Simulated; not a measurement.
**Simulated XPS, UPS and emission spectra of LaVSe2O**

Wanted: projected DOS of LaVSe2O, weighted into photoemission and X-ray emission spectra, at several levels of theory.

Calculated with an electronic-structure code; DFT, PBEsol, plane-wave PAW, default files, scalar-relativistic.

## Step 1: Starting point

Symmetry: C2/m, No. 12, monoclinic system. The conventional cell has a = 11.712 Å, b = 3.886 Å, c = 8.436 Å, α = 90.00°, β = 90.19°, γ = 90.00°. Nearest to La lie 3 O at 2.40 to 2.50 Å and 6 Se at 3.16 to 3.25 Å. Nearest to Se lie 2 V at 2.57 Å and 3 La at 3.16 to 3.22 Å. Se has 3 V at 2.59 to 2.63 Å and 3 La at 3.25 Å nearest. Nearest to V lie 6 Se at 2.57 to 2.59 Å. Nearest to V lie 2 O at 1.97 Å and 4 Se at 2.63 Å. Nearest to O lie 1 V at 1.97 Å and 3 La at 2.40 to 2.50 Å. Farther neighbours and most contacts between anions are not listed.

## Step 2: Self-consistent run, DOS and bands

First the ground state, then the DOS by atom and shell, which the cross sections turn into spectra. The DOS is taken on a denser mesh than the density.

Input file input.yaml:

```yaml
crystal:
  lattice:
    - [5.85595, -1.94285, 0.0]
    - [5.85595, 1.94285, 0.0]
    - [-0.0282260876, 0.0, 8.4362527806]
  atoms:
    - { symbol: La, position: [0.76968, 0.76968, 0.80207] }
    - { symbol: La, position: [0.23032, 0.23032, 0.19793] }
    - { symbol: Se, position: [0.35932, 0.35932, 0.53517] }
    - { symbol: Se, position: [0.64068, 0.64068, 0.46483] }
    - { symbol: Se, position: [0.04693, 0.04693, 0.80056] }
    - { symbol: Se, position: [0.95307, 0.95307, 0.19944] }
    - { symbol: V, position: [0.0, 0.0, 0.5], spin: 2.0 }
    - { symbol: V, position: [0.5, 0.5, 0.0], spin: 2.0 }
    - { symbol: O, position: [0.3371, 0.3371, 0.9418] }
    - { symbol: O, position: [0.6629, 0.6629, 0.0582] }
magnetization:
  spin_polarized: true
kpoints:
  mp_grid: { grid: [6, 6, 4] }
  band_path:
    path:
      - [[0.0, 0.0, 0.0], [-0.277519, 0.277519, 0.0]]
      - [[-0.722481, -0.277519, 0.0], [-0.5, -0.5, 0.0], [0.0, 0.0, 0.0], [-0.5, -0.5, 0.5], [-0.722609, -0.277391, 0.5]]
      - [[-0.277391, 0.277391, 0.5], [0.0, 0.0, 0.5], [0.0, 0.0, 0.0]]
      - [[-0.5, 0.0, 0.5], [0.0, 0.0, 0.0], [-0.5, 0.0, 0.0]]
    npoints: 10
scf:
  occupations: { method: fermi_dirac, width: 0.02 }
  n_extra_bands: 24
hamiltonian:
  xc: pbesol
  pseudopotentials: { kind: paw }
output:
  forces: true
  stress: true
  dos:
    projected: true
    de: 0.05
    e_range: [-30, 12]
    nscf_kmesh: { grid: [12, 12, 6] }
  fatbands: true
```

The run is started by

```sh
$ dft run input.yaml --threads 4 --pin off --max-ram 8192MiB --backend cpu --events-out ev --progress --plain --runs-dir out
```

Numbers of over 12 decimals in the logs are rounded to 6 here.

Log:

```text
La: projections on atomic orbitals take those of the free atom [Kr 4d10] 4f0 5s2 5p6 5d1 6s2, of charge +0.00 (hamiltonian.pseudopotentials.projection_atoms); the dataset's partial waves leave at most 1.9e-5 of an orbital's norm unspanned inside its sphere
scf.n_extra_bands = 24 over 62 filled bands (N_el = 124.0): the run solves 86 bands
Engine: dft, aarch64-unknown-linux-gnu
Pseudopotentials: kind: paw
Pseudopotential: La, paw, valence charge 11, recommended cutoff 420 eV (normal), La.paw
Pseudopotential: Se, paw, valence charge 16, recommended cutoff 420 eV (normal), Se.paw
Pseudopotential: V, paw, valence charge 13, recommended cutoff 420 eV (normal), V.paw
Pseudopotential: O, paw, valence charge 6, recommended cutoff 420 eV (normal), O.paw
Functional definition: PBEsol
  exchange = pbesol_x
  correlation = pbesol_c
Crystal: 10 atoms, lattice volume = 191.962 Å³
Basis set: ecut = 420 eV, 3781 PW (Γ), exchange–correlation on 90×90×120 points (8 copies of the dense FFT grid, shifted against one another)
Bands: 86, of which v1, the nominal top of the filled ones, is band 62 counted from 1 (61 counted from 0)
Symmetry: 4 space group operations
Space group: C2/m (ITA 12), of the structure as read, at distance tolerance 5.8e-5 Å
Magnetic group: BNS 12.58 (UNI 65), of the structure as read, at distance tolerance 5.8e-5 Å
k-points: 47 of 144
Non-local potential: La, projectors of the file, l = 0: 3, l = 1: 2, l = 2: 2, l = 3: 3
Non-local potential: Se, projectors of the file, l = 0: 2, l = 1: 2, l = 2: 3, l = 3: 1
Non-local potential: V, projectors of the file, l = 0: 3, l = 1: 2, l = 2: 3, l = 3: 1
Non-local potential: O, projectors of the file, l = 0: 2, l = 1: 2, l = 2: 1
PAW form: soft (Blöchl's): semilocal exchange-correlation on the pseudo side does not see the compensation charge
PAW frozen core: La, regenerated for the run's functional, and the local potential with it (the file was generated under x = pbe(κ = 0.804, μ = 0.219515), c = pbe(β = 0.066725))
PAW frozen core: Se, regenerated for the run's functional, and the local potential with it (the file was generated under x = pbe(κ = 0.804, μ = 0.219515), c = pbe(β = 0.066725))
PAW frozen core: V, regenerated for the run's functional, and the local potential with it (the file was generated under x = pbe(κ = 0.804, μ = 0.219515), c = pbe(β = 0.066725))
PAW frozen core: O, regenerated for the run's functional, and the local potential with it (the file was generated under x = pbe(κ = 0.804, μ = 0.219515), c = pbe(β = 0.066725))
PAW one-centre angular grid: La, 590 points (default); XC on 64 Gauss nodes
PAW one-centre angular grid: Se, 590 points (default); XC on 64 Gauss nodes
PAW one-centre angular grid: V, 590 points (default); XC on 64 Gauss nodes
PAW one-centre angular grid: O, 110 points (default); XC on 64 Gauss nodes
Initial density: superposition of atomic densities (chi_scale 0.1, normalization cell, long waves kept (reshape's long-wave potential 0.48 eV rms))
Starting moments: Σ|m| = 4 μB on 2 of 10 sites
Initial wavefunctions: pseudopotential atomic-orbital guess
Functional: x = pbesol(κ = 0.804, μ = 0.123457), c = pbesol(β = 0.046)
SCF iter   1: F=—  HF=-40928.912487 eV  |F-HF|=—  |Δ(HF+E_count)|=         —  Δρ=6.52e-2 (↑6.52e-2 ↓3.74e-2)  dr2=3.37e1  dr2_m=1.43e0  M=3.764 μB ∫|m|=4.243 μB  β_m=0.30  ethr=3.10e-3  ⟨swp⟩=5.6  Hψ=26304  notcnv=0  defer=118
Mixer restart at iter 1: flushing history
preconditioner: auto → Kerker (q_TF=auto, 2.537 Å⁻¹)  [metal: Δε(μ)=0.017 eV  Ē_g=9.335 eV  σ=0.020 eV  W_gap=0.21  n_scr=58 (ndim 8)  ℏωp=21.4 eV  f_vac=0.000  D(μ)=2.78/eV (n_scr^D=10)]
spin=Collinear: Kerker preconditioning applied to the charge; magnetization (m = ρ↑ − ρ↓) channel mixes plain (no charge-response kernel on spin).
SCF iter   2: F=—  HF=-40926.822022 eV  |F-HF|=—  |Δ(HF+E_count)|=    2.09e0  Δρ=3.27e-2 (↑3.27e-2 ↓1.63e-2)  dr2=1.29e1  dr2_m=4.32e-1  M=3.903 μB ∫|m|=4.318 μB  β_m=0.42  ethr=3.10e-3  ⟨swp⟩=2.9  Hψ=13328  notcnv=0  defer=1610
SCF iter   3: F=—  HF=-40926.002535 eV  |F-HF|=—  |Δ(HF+E_count)|=   8.19e-1  Δρ=1.35e-2 (↑1.35e-2 ↓9.74e-3)  dr2=3.84e0  dr2_m=5.87e-2  M=3.999 μB ∫|m|=4.449 μB  β_m=0.52  ethr=3.10e-3  ⟨swp⟩=3.2  Hψ=10616  notcnv=0  defer=1627
SCF iter   4: F=—  HF=-40925.694530 eV  |F-HF|=—  |Δ(HF+E_count)|=   3.08e-1  Δρ=1.09e-2 (↑1.09e-2 ↓6.04e-3)  dr2=9.62e-1  dr2_m=7.04e-2  M=4.018 μB ∫|m|=4.549 μB  β_m=0.74  ethr=3.10e-3  ⟨swp⟩=2.1  Hψ=9931  notcnv=0  defer=1707
SCF iter   5: F=—  HF=-40925.669922 eV  |F-HF|=—  |Δ(HF+E_count)|=   2.46e-2  Δρ=9.04e-3 (↑9.04e-3 ↓2.09e-3)  dr2=2.46e-1  dr2_m=3.85e-2  M=4.040 μB ∫|m|=4.633 μB  β_m=0.81  ethr=7.76e-4  ⟨swp⟩=3.0  Hψ=10840  notcnv=0  defer=1712
SCF iter   6: F=—  HF=-40925.649742 eV  |F-HF|=—  |Δ(HF+E_count)|=         —  Δρ=6.16e-3 (↑6.16e-3 ↓1.25e-3)  dr2=1.19e-1  dr2_m=1.86e-2  M=4.027 μB ∫|m|=4.605 μB  β_m=0.81  ethr=1.98e-4  ⟨swp⟩=3.4  Hψ=15247  notcnv=0  defer=1717
Mixer restart at iter 6: flushing history
SCF iter   7: F=—  HF=-40925.670235 eV  |F-HF|=—  |Δ(HF+E_count)|=   2.05e-2  Δρ=2.22e-3 (↑2.22e-3 ↓7.83e-4)  dr2=2.41e-2  dr2_m=2.03e-3  M=4.033 μB ∫|m|=4.614 μB  β_m=0.72  ethr=9.62e-5  ⟨swp⟩=3.1  Hψ=14428  notcnv=0  defer=1696
SCF iter   8: F=—  HF=-40925.665718 eV  |F-HF|=—  |Δ(HF+E_count)|=   4.52e-3  Δρ=1.19e-3 (↑1.19e-3 ↓4.46e-4)  dr2=2.62e-2  dr2_m=4.52e-4  M=4.036 μB ∫|m|=4.617 μB  β_m=0.84  ethr=1.95e-5  ⟨swp⟩=3.0  Hψ=13734  notcnv=0  defer=1669
[...]
SCF iter  19: F=—  HF=-40925.577186 eV  |F-HF|=—  |Δ(HF+E_count)|=         —  Δρ=4.76e-4 (↑4.14e-4 ↓4.76e-4)  dr2=6.81e-4  dr2_m=2.40e-4  M=0.154 μB ∫|m|=4.389 μB  ethr=2.37e-6  ⟨swp⟩=2.1  Hψ=14050  notcnv=0  defer=1697
Mixer restart at iter 19: flushing history
SCF iter  20: F=—  HF=-40925.664026 eV  |F-HF|=—  |Δ(HF+E_count)|=         —  Δρ=2.72e-5 (↑2.72e-5 ↓5.25e-6)  dr2=1.81e-6  dr2_m=2.87e-7  M=4.044 μB ∫|m|=4.628 μB  β_m=0.76  ethr=3.59e-9  ⟨swp⟩=5.0  Hψ=24170  notcnv=0  defer=1539
SCF iter  21: F=—  HF=-40925.664025 eV  |F-HF|=—  |Δ(HF+E_count)|=   4.54e-7  Δρ=2.70e-5 (↑2.70e-5 ↓4.07e-6)  dr2=1.85e-6  dr2_m=3.39e-7  M=4.044 μB ∫|m|=4.628 μB  β_m=0.62  ethr=1.46e-9  ⟨swp⟩=2.2  Hψ=13473  notcnv=0  defer=1540
SCF iter  22: F=—  HF=-40925.664026 eV  |F-HF|=—  |Δ(HF+E_count)|=   1.76e-7  Δρ=9.79e-6 (↑9.79e-6 ↓1.94e-6)  dr2=4.56e-7  dr2_m=4.34e-8  M=4.044 μB ∫|m|=4.628 μB  β_m=0.81  ethr=1.46e-9  ⟨swp⟩=2.0  Hψ=11082  notcnv=0  defer=1539
SCF iter  23: F=—  HF=-40925.664026 eV  |F-HF|=—  |Δ(HF+E_count)|=   4.70e-8  Δρ=5.35e-6 (↑5.35e-6 ↓1.10e-6)  dr2=2.23e-7  dr2_m=1.09e-8  M=4.044 μB ∫|m|=4.628 μB  β_m=0.89  ethr=3.67e-10  ⟨swp⟩=1.5  Hψ=8276  notcnv=0  defer=1539
SCF iter  24: F=—  HF=-40925.664026 eV  |F-HF|=—  |Δ(HF+E_count)|=   1.15e-8  Δρ=5.15e-6 (↑5.15e-6 ↓1.03e-6)  dr2=5.26e-8  dr2_m=1.39e-8  M=4.044 μB ∫|m|=4.628 μB  β_m=0.95  ethr=1.80e-10  ⟨swp⟩=2.0  Hψ=9151  notcnv=0  defer=1539
SCF iter  25: F=—  HF=-40925.664026 eV  |F-HF|=—  |Δ(HF+E_count)|=   6.57e-9  Δρ=2.59e-6 (↑2.59e-6 ↓8.17e-7)  dr2=1.97e-8  dr2_m=2.57e-9  M=4.044 μB ∫|m|=4.628 μB  β_m=0.89  ethr=4.24e-11  ⟨swp⟩=2.0  Hψ=11363  notcnv=0  defer=1539
SCF iter  26: F=—  HF=-40925.664026 eV  |F-HF|=—  |Δ(HF+E_count)|=  3.71e-10  Δρ=4.97e-6 (↑4.97e-6 ↓5.73e-7)  dr2=1.16e-7  dr2_m=9.99e-9  M=4.044 μB ∫|m|=4.628 μB  β_m=0.85  ethr=1.59e-11  ⟨swp⟩=2.0  Hψ=13940  notcnv=0  defer=1539
SCF iter  27: F=-40925.664026 eV  HF=-40925.664026 eV  |F-HF|=6.77e-8  |Δ(HF+E_count)|=  9.24e-10  Δρ=3.96e-6 (↑3.96e-6 ↓1.72e-7)  dr2=7.26e-8  dr2_m=6.50e-9  M=4.044 μB ∫|m|=4.628 μB  ethr=1.59e-11  ⟨swp⟩=5.6  Hψ=29936  notcnv=0
SCF 1 converged in 27 iterations: F = -40925.664026 eV  dr2 = 7.26e-8
  greatest PAW one-centre occupation: 1.000 electrons in one spin orbital (limit 2), on the Se atom at site 5 (counted from 0), in its partial waves of l = 2
NSCF: frozen V_eff on 94 k-points
NSCF: frozen V_eff on 242 k-points
SCF converged after 27 iterations
Magnetization: 4.0442 μB (64.0221 up, 59.9779 down)
Absolute magnetization: 4.6148 μB (∫|ρ↑−ρ↓|, with the PAW one-centre terms)
Spin contamination: 0.1075 ħ² per cell (⟨S²⟩ above its minimum at these occupations)
Per-site moments (μB) at R_I (Å): [(0.018336, 0.991847), (0.018336, 0.991847), (-0.054862, 1.058178), (-0.054862, 1.058178), (-0.041257, 1.069491), (-0.041257, 1.069491), (1.824971, 1.058178), (1.418466, 0.811983), (-0.00377829, 0.811983), (-0.00377829, 0.811983)]
Free energy (F): -40925.664026 eV
Harris-Foulkes:  -40925.664026 eV  (|F-HF|=6.77e-8)
Internal energy: -40925.647516 eV  (E = F + TS)
E sigma→0 (E₀):  -40925.655771 eV
Entropy (-TS):   -0.016510 eV (-1.651 meV/atom)
Fermi energy:    11.769157 eV
--- Per-component energies (eV) ---
  E_band       = -1782.463207
  E_kinetic    = 1878.031707
  E_local      = -13072.097646  (includes V_loc(G=0)·N_el)
  E_nonlocal   = -2162.812593
  E_hartree    = 6253.578670
  E_xc         = -1095.604686
  E_vxc        = -1204.854216  (∫ρ·V_xc dr)
  E_paw        = -20609.354576  (= ΣΔE_a)
  E_vpaw       = 272.108554  (= ΣTr[D̂ρ^β])
  E_aug_tail   = 0.002928  (compensation charges beyond the density's cutoff)
  E_ewald      = -12122.134074
  E_core_change = 4.742755  (= ΣΔE_core)
  E_smearing   = -0.016510  (= −TS)
  E_closure    = -0.000000  (closes the sum)
  Σ components = -40925.664026   (vs F -40925.664026, Δ=0.00e0)
--- Forces (eV/Å), atoms counted from 1 ---
  atom   1  La     0.06736761     0.00000000     0.11479591
  atom   2  La    -0.06736761     0.00000000    -0.11479591
  atom   3  Se     0.21796223     0.00000000     0.00636125
  atom   4  Se    -0.21796223     0.00000000    -0.00636125
  atom   5  Se    -0.12905674     0.00000000     0.03591918
  atom   6  Se     0.12905674     0.00000000    -0.03591918
  atom   7  V      0.00000000     0.00000000     0.00000000
  atom   8  V      0.00000000     0.00000000     0.00000000
  atom   9  O      0.04269539     0.00000000    -0.01665987
  atom  10  O     -0.04269539     0.00000000     0.01665987
  max |Σ_I F_I| component: 6.25e-17 eV/Å
--- Stress (GPa, compression-positive) ---
       -3.959708       0.000000       0.404365
        0.000000      -3.129800       0.000000
        0.404365       0.000000      -3.657011
  P = ⅓ Tr σ = -3.5822 GPa (-35.822 kbar)
--- Band table (eV; the first three rows and the last of 94) ---
  k-point 0 ↑: bands = [... 58 lower, 10.8905, 11.0028, 11.1749, 11.2799, 11.5953, 11.7674, 11.7703, 11.9196, ... 20 higher]
  k-point 1 ↑: bands = [... 58 lower, 10.6329, 10.7552, 11.2766, 11.5120, 11.5994, 11.7159, 11.8870, 12.0141, ... 20 higher]
  k-point 2 ↑: bands = [... 58 lower, 10.4006, 10.7229, 11.2708, 11.5988, 11.6892, 11.7060, 12.0014, 12.0117, ... 20 higher]
  k-point 46 ↓: bands = [... 58 lower, 9.9969, 10.3583, 12.3262, 12.3584, 13.3162, 13.3264, 13.3352, 13.4004, ... 20 higher]
```

Elapsed: 2.8 min, on 4 threads of Arm Neoverse V2, shared host; peak memory 3.4 GiB.

Numbers from this step:

* free energy: -40925.6640 eV
* energy at zero smearing: -40925.6558 eV
* smearing term TS: 0.01651 eV
* Fermi energy: 11.77 eV
* magnetization: 4.044 μB
* absolute magnetization: 4.615 μB
* symmetry operations: 4
* pressure: -3.582 GPa
* zero of energy: Fermi level
* share of occupied states in no projected shell: 0.005 of the occupied states in the window
* DOS at the Fermi level: 10.87 states/eV/cell

Electronic bands along the path, in eV, zero at the Fermi level; # counts the bands kept:

```csv
point,up #22,up #23,up #24,up #25,down #18,down #19,down #20,down #21
Γ,-0.17,0.00,0.01,0.15,-0.74,0.01,0.53,1.10
halfway,-0.08,-0.06,0.03,0.14,-1.83,-1.13,1.07,1.33
C,-0.16,-0.04,0.05,0.10,-1.87,-1.32,1.02,1.32
jump to C2,-0.16,-0.04,0.05,0.10,-1.87,-1.32,1.02,1.32
halfway,-0.16,-0.04,0.06,0.35,-1.64,-1.25,0.95,1.29
Y2,-0.60,0.05,0.11,0.20,-1.53,-1.01,0.21,0.77
halfway,-0.59,-0.04,0.09,0.24,-0.96,-0.73,0.49,0.76
Γ,-0.17,0.00,0.01,0.15,-0.74,0.01,0.53,1.10
halfway,-0.33,-0.02,0.17,0.23,-1.36,-0.69,0.46,0.89
M2,-0.15,0.07,0.12,0.14,-1.77,-1.41,0.56,0.59
halfway,-0.14,0.01,0.13,0.17,-1.50,-1.24,1.09,1.27
D,-0.16,-0.10,-0.01,0.02,-1.85,-1.33,0.91,1.28
jump to D2,-0.16,-0.10,-0.01,0.02,-1.85,-1.33,0.91,1.28
halfway,-0.20,-0.10,0.00,0.07,-1.77,-1.13,1.15,1.30
A,-0.08,-0.06,0.24,0.25,-1.23,0.06,0.62,1.03
halfway,-0.17,-0.05,0.12,0.25,-0.96,0.03,0.59,1.08
Γ,-0.17,0.00,0.01,0.15,-0.74,0.01,0.53,1.10
jump to L2,-0.17,-0.16,-0.04,0.03,-1.77,-1.71,0.85,1.21
halfway,-0.12,-0.04,0.05,0.07,-1.72,-0.98,1.19,1.24
Γ,-0.17,0.00,0.01,0.15,-0.74,0.01,0.53,1.10
halfway,-0.12,-0.04,0.04,0.13,-1.73,-0.96,1.09,1.31
V2,-0.16,-0.14,0.08,0.12,-1.77,-1.70,1.09,1.20
```

Of the projections kept (La s, La d, La f, Se s, Se p, V s, V d, O p, not projected), the largest for each band there; the rest of the weight can lie on other orbitals:

```csv
point,up #22,up #23,up #24,up #25,down #18,down #19,down #20,down #21
Γ,V d 0.86,V d 0.79,Se p 0.79,V d 0.78,Se p 0.92,Se p 0.82,V d 0.78,V d 0.75
C,V d 0.95,V d 0.77,V d 0.77,V d 0.73,Se p 0.81,Se p 0.74,V d 0.74,V d 0.65
C2,V d 0.95,V d 0.77,V d 0.77,V d 0.73,Se p 0.81,Se p 0.74,V d 0.74,V d 0.65
Y2,V d 0.98,V d 0.84,V d 0.74,V d 0.72,Se p 0.88,Se p 0.85,V d 0.52,V d 0.83
Γ,V d 0.86,V d 0.79,Se p 0.79,V d 0.78,Se p 0.92,Se p 0.82,V d 0.78,V d 0.75
M2,V d 0.80,V d 0.83,V d 0.74,V d 0.75,Se p 0.74,Se p 0.81,V d 0.62,V d 0.68
```

The DOS has structure finer than the step of the table below, so its rows give means over 1 eV, whole bins alone (the curve runs from -21.0 to 2.58 eV). Peaks (eV: height): total -16.3: 21.0, -4.7: 13.0, -0.1: 11.2, 2.5: 75.2; Se 4p -4.1: 4.21, -3.0: 5.78, -2.4: 6.47, -2.0: 5.42; O 2p -5.7: 3.64, -4.7: 6.13, -4.3: 5.62; V 3d -2.9: 1.47, -0.6: 4.05, -0.1: 8.80, 1.7: 8.57; Se 4s -12.6: 7.54, -12.2: 4.60.

* holds the states left over by the projection beside any projected weight of its own. The DOS by E, zero at the Fermi level; means over each step; 7 of 13 lines; values in states/eV/cell:

```csv
E (eV),total,Se 4p,O 2p,V 3d,Se 4s,La 5d,La 4f
-20,0.568,0.00371,0.00116,0.0135,0.00102,0.0309,0.00159
-19,3.43,0.0218,0.00693,0.0387,0.00781,0.212,0.0152
-18,0,0,0,0,0,0,0
-17,0.116,0.00137,0.00350,1.5e-4,0.00492,9.6e-4,0
-16,8.50,0.117,0.204,0.0150,0.173,0.0570,0.00342
-15,3.39,0.0326,0.0508,0.0186,0.0678,0.0617,0.00593
-14,0.136,7.6e-4,2.6e-4,0.00211,0.0866,0.00292,1.2e-4
-13,5.62,0.0472,0.00970,0.106,4.50,0.225,0.00747
-12,2.24,0.0252,0.00238,0.0622,1.94,0.0924,0.00529
-11,0,0,0,0,0,0,0
-10,0,0,0,0,0,0,0
-9,0,0,0,0,0,0,0
-8,0,0,0,0,0,0,0
-7,0,0,0,0,0,0,0
-6,2.01,0.437,0.985,0.124,0.0208,0.233,0.0191
-5,8.60,2.67,3.59,0.704,0.0612,0.920,0.0785
-4,8.21,3.35,2.92,0.741,0.0698,0.606,0.103
-3,8.59,5.20,1.21,1.23,0.0529,0.453,0.122
-2,6.54,4.48,0.481,0.792,0.0384,0.427,0.132
-1,2.91,1.45,0.0685,1.13,0.0188,0.0946,0.0511
0,5.19,0.669,0.227,3.88,0.0154,0.174,0.0955
1,4.96,0.339,0.104,3.45,0.0708,0.401,0.381
2,21.1,0.830,0.156,4.31,0.157,1.43,13.7
```

Simulated valence spectra by photon energy, shown to 13 eV, since a deeper line would dwarf them at some energies; the 100 % can be that line's tail at the edge; this run's widths, added to any smearing of the DOS itself: Gaussian 0.15 eV, Lorentzian 0.1 eV plus 0.08 an eV of depth. Intensity against binding energy, zero at the Fermi level; values in % of the maximum within 13 eV:

```csv
binding energy (eV),21.2 eV,150 eV,1486.7 eV,2150 eV,5414.7 eV
-1.0,1.61,1.56,2.08,2.11,1.38
-0.5,2.97,3.48,3.16,3.08,1.87
0.0,41.9,69.8,25.8,21.0,9.13
0.5,38.3,59.7,28.7,25.0,12.2
1.0,24.5,20.7,31.0,30.5,17.1
1.5,38.8,24.3,53.5,53.5,30.3
2.0,63.2,36.0,85.6,85.5,48.1
2.5,77.2,43.4,99.5,99.5,56.0
3.0,78.2,47.6,94.4,94.0,53.1
3.5,68.7,41.5,77.4,77.1,43.9
4.0,77.6,46.8,71.5,70.5,39.7
4.5,99.8,61.5,75.3,73.0,39.9
5.0,78.1,46.7,62.1,60.7,33.9
5.5,46.6,27.6,38.5,37.9,21.7
6.0,21.1,13.0,17.5,17.3,10.3
6.5,7.30,4.70,7.67,7.88,5.25
7.0,3.88,2.68,5.35,5.69,4.18
7.5,2.49,1.90,4.60,5.04,3.99
8.0,1.76,1.52,4.45,4.98,4.17
8.5,1.32,1.34,4.65,5.31,4.63
9.0,1.03,1.29,5.17,5.99,5.40
9.5,0.834,1.33,6.08,7.12,6.58
10.0,0.688,1.50,7.58,8.95,8.44
10.5,0.578,1.85,10.2,12.1,11.6
11.0,0.493,2.59,15.1,18.1,17.6
11.5,-,4.37,26.5,31.8,31.4
12.0,-,8.46,52.2,62.8,62.7
12.5,-,12.6,78.5,94.5,94.6
```

Maxima picked by a test of local sharpness, so broad peaks and shoulders can be missing; peaks within 0.45 eV of a curve's cut are left out. Valence peaks, by row:

```csv
photon energy (eV),binding energy (eV),height (% of the maximum within 13 eV),main shell,its share (%)
21.2,4.55,100,O 2p,50.84
21.2,3.05,78.46,Se 4p,57.04
21.2,2.55,78.11,Se 4p,61.64
21.2,0.1,59.37,V 3d,74.16
150,19.25,14.6,O 2s,82.48
150,16.05,15.86,La 5p,68.34
150,12.75,13.19,Se 4s,72.78
150,4.5,61.61,O 2p,56.04
150,3.05,47.75,V 3d,45.43
150,0.1,100,V 3d,89.8
1487,19.2,41.72,O 2s,48.67
1487,16.1,147.3,La 5p,92.14
1487,12.75,83.04,Se 4s,83.49
1487,4.3,76.15,Se 4p,64.93
1487,3,94.55,Se 4p,81.14
1487,2.5,100,Se 4p,82.62
1487,0.5,28.89,Se 4p,51.44
1487,0.15,37.12,V 3d,41.44
2150,19.2,43.99,La 5p,50.78
2150,16.1,177.8,La 5p,93.19
2150,12.75,100,Se 4s,84.61
2150,4.25,74.17,Se 4p,69.83
2150,3,94.23,Se 4p,84.04
2150,2.5,99.92,Se 4p,85.34
2150,0.5,25.15,Se 4p,60.98
2150,0.15,30.3,Se 4p,49.15
5415,19.15,32.48,La 5p,65.48
5415,16.15,166.2,La 5p,94.57
5415,12.75,100,Se 4s,87.36
5415,4.2,41.03,Se 4p,74.05
5415,3,53.25,Se 4p,86.17
5415,2.5,56.29,Se 4p,87.79
5415,0.15,13.15,Se 4p,65.61
```

[end of part 1 of 3]

[Logs are printed without paths, hosts, clocks, repeated set-up lines and the standing remarks that a program may print on its own settings, such as how far it seeks lower states.]

[Hosts, paths, dates, database ids (printed as entryN), source tags and the programs' standing remarks are cut or masked in the printed files.]

[Maps of the electrostatic potential energy from the program leave out the sawtooth potential of an applied field or a dipole correction, so their vacuum need not be flat; work functions include it.]

[Peak lists hold at most the 14 tallest peaks of each spectrum; further lines can be left out.]
